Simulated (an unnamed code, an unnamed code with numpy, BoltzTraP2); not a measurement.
# Strain and the band edges of LuAlP2 (invented, CuAu-ordered zincblende type), part 2 of 2

What does a small strain do to the gap and valleys of LuAlP2 (invented, CuAu-ordered zincblende type)? The cell was relaxed beforehand at this level; its volume lies 14.5 % under that of the starting entry.

unnamed code; DFT PBEsol, scalar-relativistic, plane waves, PAW.

So far. Step 5 (Strained cell: uniform, -0.5 %): The pressure is 1.11 GPa.

### 8. Strained cell: along z, +0.5 % (continued)

From the run's Fermi level; bands 1 to 19 are filled. Levels at the listed points:

| k1 | k2 | k3 | band 17 (eV) | band 18 (eV) | band 19 (eV) | band 20 (eV) | band 21 (eV) | band 22 (eV) |
| --- | --- | --- | --- | --- | --- | --- | --- | --- |
| 0.5 | 0.5 | 0 | -2.076 | -2.076 | -0.5952 | 0.4064 | 1.425 | 1.425 |
| 0 | 0 | 0 | -1.286 | -0.9705 | -0.9705 | 0.7396 | 0.8559 | 3.134 |
| 0 | 0 | 0.5 | -2.135 | -0.4064 | -0.4064 | 1.837 | 2.421 | 2.68 |

### 9. Strained cell: along z, -0.5 %

The opposite sign, so that central differences cancel the even orders.

The cell differs from the one that the last finished run ended in (c 6.018 → 5.958 Å).

input.yaml

```yaml
crystal:
  lattice:
    - [4.0221085405, 0.0, 0.0]
    - [0.0, 4.0221085405, 0.0]
    - [0.0, 0.0, 5.958475673]
  atoms:
    - { symbol: Al, position: [0.0, 0.0, 0.0] }
    - { symbol: Lu, position: [0.5, 0.5, 0.5] }
    - { symbol: P, position: [0.0, 0.5, 0.2197314286] }
    - { symbol: P, position: [0.5, 0.0, 0.7802685714] }
kpoints:
  mp_grid: { grid: [6, 6, 4] }
hamiltonian:
  xc: pbesol
scf:
  occupations: { method: gaussian, width: 0.01 }
  n_extra_bands: 8
output:
  forces: true
  stress: true
  eigenvalues: true
  eigenstates: { kpoints: [[0.5, 0.5, 0.0], [0.0, 0.0, 0.0], [0.0, 0.0, 0.5]] }
  write_potential: true
  volumetric_format: npy
relax:
  adjacent_minimum: "off"
  f_tol: 0.002
  max_steps: 30
```

On the command line:

```bash
dft run input.yaml --threads 2 --pin off --max-ram 5120MiB --backend cpu --events-out ev --progress --plain --runs-dir out
```

Numbers of over 12 decimals in the logs are rounded to 6 here.

Output:

```text
[...]
Crystal: 4 atoms, lattice volume = 96.392 Å³
Basis set: ecut = 420 eV, 1875 PW (Γ), exchange–correlation on 54×54×80 points (8 copies of the dense FFT grid, shifted against one another)
Bands: 27, of which v1, the nominal top of the filled ones, is band 19 counted from 1 (18 counted from 0)
Symmetry: 8 space group operations
[...]
k-point 29: bands = [... 15 lower, 4.9102, 5.0120, 5.0876, 5.0876, 8.8102, 8.8102, 9.7613, 11.3187, ... 4 higher]
--- Relaxed structure (3 steps of the walk, 3 accepted, 0 SCFs on fresh bases) ---
  F+E_penalty+E_count = -16618.75831545 eV   max|allowed force component| = 1.006e-5 eV/Å
  atoms:
    - { symbol: Al, position: [0, 0.0, 0.0] }
    - { symbol: Lu, position: [0.5, 0.5, 0.5] }
    - { symbol: P, position: [0, 0.5, 0.219568] }
    - { symbol: P, position: [0.5, 0.0, 0.780432] }
[key lines of the parts left out:]
SCF converged after 4 iterations
Free energy (F): -16618.758315 eV
Fermi energy:    7.152755 eV
P = ⅓ Tr σ = 0.3958 GPa (3.958 kbar)
```

Run time: 9.2 s. Hardware: 2 threads of Intel Xeon Platinum 8488C (Sapphire Rapids), shared host; peak memory 0.45 GiB; 18 s of CPU time.

From the run's Fermi level; bands 1 to 19 are filled. Levels at the listed points:

| k1 | k2 | k3 | band 17 (eV) | band 18 (eV) | band 19 (eV) | band 20 (eV) | band 21 (eV) | band 22 (eV) |
| --- | --- | --- | --- | --- | --- | --- | --- | --- |
| 0.5 | 0.5 | 0 | -2.081 | -2.081 | -0.5782 | 0.4284 | 1.416 | 1.416 |
| 0 | 0 | 0 | -1.281 | -0.997 | -0.997 | 0.6963 | 0.8646 | 3.154 |
| 0 | 0 | 0.5 | -2.196 | -0.4285 | -0.4285 | 1.826 | 2.484 | 2.7 |

### 10. Deformation potentials

Levels of different cells share no zero. Differences between bands need none; single edges are taken against the potential at the nuclei and a deep semicore band.

This step: DFT PBEsol, scalar-relativistic, plane waves, PAW (unnamed code with numpy post-processing).

This step gave:

```
modulus for uniform scaling (Voigt)     : 71.3 GPa
conduction volume potential             : 3.751 eV, from the deepest semicore band
valence volume potential                : 2.442 eV, from the deepest semicore band
longitudinal constants                  : 109.5, 109.5, 112.5 GPa, along x, y and z of the run's Cartesian frame, ions relaxed
effective acoustic potentials           : 3.61, 4.88 eV, electrons and holes, as the scattering model takes them: the volume part, with a shear part where a uniaxial potential or b and d were obtained; below cubic symmetry the r.m.s. over the strain directions that were run, each counted once
bulk modulus                            : 70.1 GPa
volume deformation potential of the gap : 1.309 eV, dE_gap/dlnV
pressure coefficient of the gap         : -35.5 meV/GPa
```

Central differences at +-0.005; hydro per unit volume strain; mean over a degenerate set; potential at the nuclei: smooth potential under a Gaussian of 0.2 Å, mean over atoms; neither reference gives absolute potentials. Deformation, by row:

```csv
strain,band,point,kx (Å⁻¹),ky (Å⁻¹),kz (Å⁻¹),"dE/d(strain), from the electrostatic potential at the nuclei (eV)",the same from the deepest semicore band (eV),lowest branch less the mean (eV),highest branch less the mean (eV)
hydro,conduction,M,-0.781,-0.781,0,2.505,3.751,-,-
hydro,conduction,Γ,0,0,0,3.475,4.72,-,-
hydro,valence,Z,0,0,-0.525,1.197,2.442,0,0
xx,conduction,M,-0.781,-0.781,0,4.211,4.875,-,-
xx,conduction,Γ,0,0,0,2.346,3.01,-,-
xx,valence,Z,0,0,-0.525,0.042,0.705,-3.477,3.477
zz,conduction,M,-0.781,-0.781,0,-0.902,1.513,-,-
zz,conduction,Γ,0,0,0,5.639,8.054,-,-
zz,valence,Z,0,0,-0.525,3.512,5.927,0,0
```

One per cent more volume, by uniform scaling, moves the gap of 0.84 eV by +13 meV.

### 11. Outcome

| Quantity | Value |
| --- | --- |
| modulus for uniform scaling (Voigt) | 71.3 GPa |
| conduction volume potential | 3.751 eV, from the deepest semicore band |
| valence volume potential | 2.442 eV, from the deepest semicore band |
| longitudinal constants | 109.5, 109.5, 112.5 GPa, along x, y and z of the run's Cartesian frame, ions relaxed |
| effective acoustic potentials | 3.61, 4.88 eV, electrons and holes, as the scattering model takes them: the volume part, with a shear part where a uniaxial potential or b and d were obtained; below cubic symmetry the r.m.s. over the strain directions that were run, each counted once |
| bulk modulus | 70.1 GPa |
| volume deformation potential of the gap | 1.309 eV, dE_gap/dlnV |
| pressure coefficient of the gap | -35.5 meV/GPa |

What this shows: The gap changes by 1.31 eV per unit of uniform volume strain, and by -36 meV per GPa of hydrostatic pressure. Uniform shrinking of the cell narrows the gap. Pressure strains the axes unevenly, so the pressure coefficient follows from the strain along each axis and is not the volume potential over the bulk modulus. Differences between bands need no reference. Shifts of a single edge depend on the reference, and neither one used here is absolute. Spin–orbit coupling is left out, which can shift and split bands of the heavier elements. The structure was built on a prototype and is not known to exist; its stability against other structures was not tested. Below cubic symmetry pressure strains the axes unequally, so the pressure coefficient is built from the potentials along the axes and differs from −a/B.

[Launcher and loader lines and one remark on files are left out of these logs.]

[Logs are printed without paths, hosts, clocks, repeated set-up lines and the standing remarks that a program may print on its own settings, such as how far it seeks lower states.]

[Hosts, paths, dates, database ids (printed as entryN), source tags and the programs' standing remarks are cut or masked in the printed files.]
